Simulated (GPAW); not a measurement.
Computed results, one entry a study.

Work function of InCl3 monolayer at several levels. The cell holds 8 atoms: 6 Cl and 2 In. Its edges and angles: a = 6.564 Å, b = 6.564 Å, c = 16.925 Å, α = 90.0°, β = 90.0°, γ = 120.0°. Vacuum lies along c. The calculation used GPAW, PAW setups; slab in vacuum (and 2 further levels or steps) in GPAW 26.7.0, with mode pw, cutoff 400 eV, PBE, k mesh (6, 6), fermi-dirac smearing, smearing width 0.05 eV, nbands 160, dipole on, probe 4.8 Å, vac 7 Å in one of its runs. The work function, upper and lower face (Fermi level placed in the gap by the smearing) is 6.224 and 6.231 eV and the ionisation energy from the upper face (highest filled level on the mesh) is 8.22 eV. The electron affinity from the upper face (lowest empty Kohn-Sham level on the mesh) is 4.42 eV and the dipole along the normal is 0.00149 e Å. It took 10 runs, 59 min in all on 1 thread of Arm Neoverse V2, shared host (the runs of this entry). With plane waves and PBE the ionisation energy from the upper face is 8.22 eV and the Kohn-Sham electron affinity 4.42 eV. The levels nearest the Fermi level on the mesh lie 3.80 eV apart, so the slab is gapped there: the smearing puts the Fermi level inside the gap, and from either face the ionisation energy is the work function plus 2.0 eV. Both are Kohn-Sham levels on the mesh, and semilocal gaps are too small, so the affinity tends to come out too large and the ionisation energy too small. Work functions of a gapped slab move with the place of the Fermi level in the gap; over the runs without a planted fault the highest filled level on the mesh lies 7.90 (lcao) to 8.60 eV (vdW-DF2) under the upper vacuum level. The layer's cell and atoms come from the relaxation; spin-orbit coupling and temperature are left out.

```xyz
8
Lattice="6.5635 0.0000 0.0000 -3.2818 5.6842 0.0000 0.0000 0.0000 16.9248" Properties=species:S:1:pos:R:3
Cl    4.1861    0.0000    7.0000
Cl   -2.0931    3.6253    7.0000
Cl    1.1887    2.0589    7.0000
In    0.0000    3.7895    8.4624
In    3.2818    1.8947    8.4624
Cl    2.3774    0.0000    9.9248
Cl   -1.1887    2.0589    9.9248
Cl    2.0931    3.6253    9.9248
```

[Logs are printed without paths, hosts, clocks, repeated set-up lines and the standing remarks that a program may print on its own settings, such as how far it seeks lower states.]

[Hosts, paths, dates, database ids (printed as entryN), source tags and the programs' standing remarks are cut or masked in the printed files.]
